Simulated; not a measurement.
**Eu (Im-3m) at temperature and pressure**

Wanted: expansion, heat capacity and stiffness of Eu along isobars.

Calculated with an electronic-structure code; DFT PBE, scalar-relativistic, plane waves, PAW.

The database entry behind the starting cell differs from later determinations by our own check (about 0.5 % long), so it need not match the best structure at ambient conditions.

**1. The structure**

It takes space group Im-3m (No. 229, cubic). Conventional cell: a = 4.606 Å, b = 4.606 Å, c = 4.606 Å, α = 90.00°, β = 90.00°, γ = 90.00°. Nearest to Eu lie 8 Eu at 3.99 Å.

Coordinates:

```cif
data_structure
_symmetry_space_group_name_H-M 'P 1'
_symmetry_Int_Tables_number 1
_cell_length_a 3.9889
_cell_length_b 3.9889
_cell_length_c 3.9889
_cell_angle_alpha 109.471
_cell_angle_beta 109.471
_cell_angle_gamma 109.471
_cell_volume 48.86
loop_
_atom_site_label
_atom_site_type_symbol
_atom_site_fract_x
_atom_site_fract_y
_atom_site_fract_z
_atom_site_occupancy
Eu1 Eu 0.00000 0.00000 0.00000 1
```

**2. Probe on a coarse mesh**

A cheap single point shows whether the cell is a metal or an insulator and how far it is from rest; that sets the k-mesh and the occupations of what follows.

The input, input.yaml:

```yaml
crystal:
  lattice:
    - [-2.303, 2.303, 2.303]
    - [2.303, -2.303, 2.303]
    - [2.303, 2.303, -2.303]
  atoms:
    - { symbol: Eu, position: [0.0, 0.0, 0.0], spin: 7.0 }
kpoints:
  mp_grid: { grid: [6, 6, 6] }
hamiltonian:
  xc: pbe
scf:
  occupations: { method: gaussian, width: 0.1 }
  lower_state_search: "off"
output:
  forces: true
  stress: true
  eigenvalues: true
  populations: true
magnetization:
  spin_polarized: true
```

Run with:

```bash
$ dft run input.yaml --threads 8 --pin off --max-ram 16384MiB --backend cpu --events-out ev --progress --plain --runs-dir out
```

Numbers of over 12 decimals in the logs are rounded to 6 here.

Log:

```text
Eu: projections on atomic orbitals take those of the free atom [Kr 4d10] 4f7 5s2 5p6 5d0 6s2, of charge +0.00 (hamiltonian.pseudopotentials.projection_atoms); the dataset's partial waves leave at most 1.0e-3 of an orbital's norm unspanned inside its sphere
Engine: dft, aarch64-unknown-linux-gnu
Pseudopotentials: kind: paw
Pseudopotential: Eu, paw, valence charge 17, recommended cutoff 420 eV (normal), Eu.paw
Functional definition: PBE
  parameter kappa = 0.804
  parameter beta = 0.066725
  exchange = pbe_x(kappa = kappa, mu = beta*pi^2/3)
  correlation = pbe_c(beta = beta)
Crystal: 1 atoms, lattice volume = 48.859 Å³
Basis set: ecut = 420 eV, 959 PW (Γ), exchange–correlation on 54×54×54 points (8 copies of the dense FFT grid, shifted against one another)
Bands: 16, of which v1, the nominal top of the filled ones, is band 9 counted from 1 (8 counted from 0)
Symmetry: 48 space group operations
Space group: Im-3m (ITA 229), of the structure as read, at distance tolerance 3.7e-5 Å
Magnetic group: BNS 229.140 (UNI 1642), of the structure as read, at distance tolerance 3.7e-5 Å
k-points: 16 of 216
Non-local potential: Eu, projectors of the file, l = 0: 3, l = 1: 2, l = 2: 2, l = 3: 3
PAW form: soft (Blöchl's): semilocal exchange-correlation on the pseudo side does not see the compensation charge
PAW one-centre angular grid: Eu, 590 points (default); XC on 64 Gauss nodes
Initial density: superposition of atomic densities (chi_scale 0.1, normalization cell)
Starting moments: Σ|m| = 7 μB on 1 of 1 site
Initial wavefunctions: pseudopotential atomic-orbital guess
Functional: x = pbe(κ = 0.804, μ = 0.219515), c = pbe(β = 0.066725)
SCF iter   1: F=—  HF=-8764.617344 eV  |F-HF|=—  |Δ(HF+E_count)|=         —  Δρ=2.96e-1 (↑2.96e-1 ↓2.20e-1)  dr2=2.72e0  dr2_m=2.98e1  M=7.933 μB ∫|m|=7.933 μB  β_m=1.00  ethr=3.10e-3  ⟨swp⟩=5.0  Hψ=2242  notcnv=0
preconditioner: auto → Kerker (q_TF=auto, 2.288 Å⁻¹)  [metal: Δε(μ)=0.013 eV  Ē_g=3.785 eV  σ=0.100 eV  W_gap=0.07  n_scr=12 (ndim 8)  ℏωp=15.9 eV  f_vac=0.000  D(μ)=3.46/eV (n_scr^D=42)]
spin=Collinear: Kerker preconditioning applied to the charge; magnetization (m = ρ↑ − ρ↓) channel mixes plain (no charge-response kernel on spin).
SCF iter   2: F=—  HF=-8757.784262 eV  |F-HF|=—  |Δ(HF+E_count)|=    6.83e0  Δρ=4.98e-2 (↑4.98e-2 ↓2.10e-2)  dr2=4.57e-1  dr2_m=5.31e-1  M=7.667 μB ∫|m|=7.667 μB  β_m=1.00  ethr=3.10e-3  ⟨swp⟩=3.2  Hψ=1543  notcnv=0  defer=32
SCF iter   3: F=—  HF=-8760.791791 eV  |F-HF|=—  |Δ(HF+E_count)|=    3.01e0  Δρ=8.03e-3 (↑8.03e-3 ↓3.89e-3)  dr2=4.43e-2  dr2_m=6.06e-3  M=7.556 μB ∫|m|=7.556 μB  β_m=1.00  ethr=2.69e-3  ⟨swp⟩=3.2  Hψ=1256  notcnv=0  defer=29
SCF iter   4: F=—  HF=-8763.472261 eV  |F-HF|=—  |Δ(HF+E_count)|=    2.68e0  Δρ=4.74e-3 (↑2.58e-3 ↓4.74e-3)  dr2=1.18e-2  dr2_m=4.89e-3  M=7.529 μB ∫|m|=7.529 μB  β_m=0.30  ethr=2.61e-4  ⟨swp⟩=2.6  Hψ=1053  notcnv=0  defer=27
SCF iter   5: F=—  HF=-8765.070889 eV  |F-HF|=—  |Δ(HF+E_count)|=    1.60e0  Δρ=1.18e-2 (↑1.18e-2 ↓5.18e-3)  dr2=2.00e-2  dr2_m=2.98e-2  M=7.503 μB ∫|m|=7.503 μB  β_m=0.30  ethr=6.95e-5  ⟨swp⟩=3.1  Hψ=1101  notcnv=0  defer=26
SCF iter   6: F=—  HF=-8765.825349 eV  |F-HF|=—  |Δ(HF+E_count)|=   7.54e-1  Δρ=9.74e-3 (↑9.74e-3 ↓6.55e-3)  dr2=8.90e-2  dr2_m=6.84e-3  M=7.524 μB ∫|m|=7.524 μB  β_m=1.00  ethr=6.95e-5  ⟨swp⟩=2.6  Hψ=1180  notcnv=0  defer=25
SCF iter   7: F=—  HF=-8766.168770 eV  |F-HF|=—  |Δ(HF+E_count)|=   3.43e-1  Δρ=1.36e-2 (↑1.36e-2 ↓1.61e-3)  dr2=6.26e-2  dr2_m=2.49e-2  M=7.451 μB ∫|m|=7.451 μB  β_m=0.30  ethr=6.95e-5  ⟨swp⟩=2.6  Hψ=1127  notcnv=0  defer=25
SCF iter   8: F=—  HF=-8766.306266 eV  |F-HF|=—  |Δ(HF+E_count)|=   1.37e-1  Δρ=4.06e-3 (↑4.06e-3 ↓1.80e-3)  dr2=1.21e-2  dr2_m=1.08e-3  M=7.498 μB ∫|m|=7.498 μB  β_m=1.00  ethr=6.95e-5  ⟨swp⟩=2.3  Hψ=1041  notcnv=0  defer=25
SCF iter   9: F=—  HF=-8766.375766 eV  |F-HF|=—  |Δ(HF+E_count)|=   6.95e-2  Δρ=4.73e-3 (↑4.73e-3 ↓5.68e-4)  dr2=7.79e-3  dr2_m=3.05e-3  M=7.476 μB ∫|m|=7.476 μB  β_m=0.30  ethr=6.95e-5  ⟨swp⟩=2.9  Hψ=946  notcnv=0  defer=25
SCF iter  10: F=—  HF=-8766.404979 eV  |F-HF|=—  |Δ(HF+E_count)|=   2.92e-2  Δρ=1.48e-3 (↑1.48e-3 ↓3.90e-4)  dr2=6.40e-4  dr2_m=3.66e-4  M=7.485 μB ∫|m|=7.485 μB  β_m=1.00  ethr=4.58e-5  ⟨swp⟩=2.1  Hψ=824  notcnv=0  defer=25
SCF iter  11: F=—  HF=-8766.422048 eV  |F-HF|=—  |Δ(HF+E_count)|=   1.71e-2  Δρ=3.10e-4 (↑2.86e-4 ↓3.10e-4)  dr2=1.33e-6  dr2_m=3.94e-5  M=7.492 μB ∫|m|=7.492 μB  β_m=1.00  ethr=3.77e-6  ⟨swp⟩=2.2  Hψ=742  notcnv=0  defer=25
SCF iter  12: F=—  HF=-8766.428351 eV  |F-HF|=—  |Δ(HF+E_count)|=   6.30e-3  Δρ=1.03e-4 (↑9.12e-5 ↓1.03e-4)  dr2=1.03e-5  dr2_m=1.42e-6  M=7.494 μB ∫|m|=7.494 μB  β_m=1.00  ethr=7.84e-9  ⟨swp⟩=3.0  Hψ=1014  notcnv=0  defer=24
SCF iter  13: F=—  HF=-8766.432125 eV  |F-HF|=—  |Δ(HF+E_count)|=   3.77e-3  Δρ=9.14e-4 (↑9.14e-4 ↓7.50e-5)  dr2=3.03e-4  dr2_m=1.08e-4  M=7.492 μB ∫|m|=7.492 μB  β_m=0.30  ethr=7.84e-9  ⟨swp⟩=3.0  Hψ=1193  notcnv=0  defer=24
Mixer restart at iter 13: flushing history
spin-set hold released at iteration 13 (site moments contracting): the magnetisation degrees of freedom join the quasi-Newton model from the next iteration; the mixer history was flushed
SCF iter  14: F=—  HF=-8766.433912 eV  |F-HF|=—  |Δ(HF+E_count)|=   1.79e-3  Δρ=5.23e-4 (↑5.23e-4 ↓1.28e-4)  dr2=1.59e-4  dr2_m=2.08e-5  M=7.495 μB ∫|m|=7.495 μB  β_m=0.65  ethr=7.84e-9  ⟨swp⟩=3.0  Hψ=1041  notcnv=0  defer=24
SCF iter  15: F=—  HF=-8766.435524 eV  |F-HF|=—  |Δ(HF+E_count)|=   1.61e-3  Δρ=8.77e-4 (↑8.77e-4 ↓1.42e-4)  dr2=2.25e-4  dr2_m=1.15e-4  M=7.492 μB ∫|m|=7.492 μB  β_m=0.67  ethr=7.84e-9  ⟨swp⟩=3.0  Hψ=1197  notcnv=0  defer=25
SCF iter  16: F=—  HF=-8766.435768 eV  |F-HF|=—  |Δ(HF+E_count)|=   2.44e-4  Δρ=2.53e-4 (↑2.53e-4 ↓6.29e-5)  dr2=1.47e-5  dr2_m=1.11e-5  M=7.493 μB ∫|m|=7.493 μB  β_m=0.84  ethr=7.84e-9  ⟨swp⟩=3.6  Hψ=1018  notcnv=0  defer=25
SCF iter  17: F=—  HF=-8766.435770 eV  |F-HF|=—  |Δ(HF+E_count)|=   1.61e-6  Δρ=1.68e-5 (↑1.68e-5 ↓3.37e-6)  dr2=1.81e-7  dr2_m=2.06e-8  M=7.493 μB ∫|m|=7.493 μB  β_m=0.79  ethr=7.84e-9  ⟨swp⟩=2.0  Hψ=693  notcnv=0  defer=25
SCF iter  18: F=-8766.435770 eV  HF=-8766.435770 eV  |F-HF|=2.89e-10  |Δ(HF+E_count)|=   2.23e-8  Δρ=3.28e-6 (↑3.28e-6 ↓7.41e-7)  dr2=3.16e-9  dr2_m=1.44e-9  M=7.493 μB ∫|m|=7.493 μB  ethr=5.88e-10  ⟨swp⟩=7.5  Hψ=2309  notcnv=0
SCF 1 converged in 18 iterations: F = -8766.435770 eV  dr2 = 3.16e-9
  greatest PAW one-centre occupation: 1.001 electrons in one spin orbital (limit 2), on the Eu atom at site 0 (counted from 0), in its partial waves of l = 0
SCF converged after 18 iterations
Magnetization: 7.4932 μB (12.2466 up, 4.7534 down)
Absolute magnetization: 7.4932 μB (∫|ρ↑−ρ↓|, with the PAW one-centre terms)
Spin contamination: 0.0040 ħ² per cell (⟨S²⟩ above its minimum at these occupations)
Per-site moments (μB) at R_I (Å): [(7.156131, 1.645427)]
Free energy (F): -8766.435770 eV
Harris-Foulkes:  -8766.435770 eV  (|F-HF|=2.89e-10)
Internal energy: -8766.425885 eV  (E = F + TS)
E sigma→0 (E₀):  -8766.430828 eV
Entropy (-TS):   -0.009885 eV (-9.885 meV/atom)
Fermi energy:    7.655308 eV
--- Per-component energies (eV) ---
  E_band       = -72.113014
  E_kinetic    = 347.930972
  E_local      = -2292.434078  (includes V_loc(G=0)·N_el)
  E_nonlocal   = 476.739175
  E_hartree    = 910.242676
  E_xc         = -175.286039
  E_vxc        = -200.271933  (∫ρ·V_xc dr)
  E_paw        = -6389.604147  (= ΣΔE_a)
  E_vpaw       = -224.559412  (= ΣTr[D̂ρ^β])
  E_aug_tail   = -0.000000  (compensation charges beyond the density's cutoff)
  E_ewald      = -1644.014444
  E_smearing   = -0.009885  (= −TS)
  E_closure    = 0.000000  (closes the sum)
  Σ components = -8766.435770   (vs F -8766.435770, Δ=0.00e0)
--- Forces (eV/Å), atoms counted from 1 ---
  atom   1  Eu     0.00000000    -0.00000000    -0.00000000
  max |Σ_I F_I| component: 5.26e-31 eV/Å
--- Stress (GPa, compression-positive) ---
       -1.624206       0.000000       0.000000
       -0.000000      -1.624206       0.000000
        0.000000       0.000000      -1.624206
  P = ⅓ Tr σ = -1.6242 GPa (-16.242 kbar)
--- Band table (eV; the first three rows and the last of 32) ---
  k-point 0 ↑: bands = [... 5 lower, 7.0917, 7.0917, 7.0917, 7.2089, 7.2089, 7.2089, 7.2439, 9.3382, ... 3 higher]
  k-point 1 ↑: bands = [... 5 lower, 7.0907, 7.0975, 7.1092, 7.1863, 7.1867, 7.1996, 7.2230, 8.9867, ... 3 higher]
  k-point 2 ↑: bands = [... 5 lower, 7.0946, 7.0947, 7.1349, 7.1596, 7.1606, 7.2004, 7.2216, 8.2484, ... 3 higher]
  k-point 15 ↓: bands = [... 5 lower, 7.6608, 11.4131, 11.4131, 11.4131, 11.6904, 11.9986, 11.9986, 11.9986, ... 3 higher]
--- Löwdin populations: 1 site ---
  site symbol       q [e]    m [muB]
     0     Eu     16.9589     7.4717
  spilling = 0.002415 (of n_electrons = 17.000000)
```

Run time: 1.4 s. Hardware: 8 threads of Arm Neoverse V1, shared host; peak memory 0.32 GiB; 4.8 s of CPU time.

This step gave:

```yaml
magnetization: 7.493 μB
absolute_magnetization: 7.493 μB
site_moments: 7.156 μB
pressure: -1.624 GPa
volume_per_atom: 48.86 Å³/atom
gap_on_the_k_mesh: 0 eV
```

Site moment by atom:

```csv
atom,site moment (μB)
Eu1,7.16
```

The start is under -1.6 GPa at this level and looks like a metal on this mesh.

(Continued in part 2 of 5.)

[Logs are printed without paths, hosts, clocks, repeated set-up lines and the standing remarks that a program may print on its own settings, such as how far it seeks lower states.]

[Hosts, paths, dates, database ids (printed as entryN), source tags and the programs' standing remarks are cut or masked in the printed files.]

[A step with changed settings may run another functional than the one named; its input shows which.]
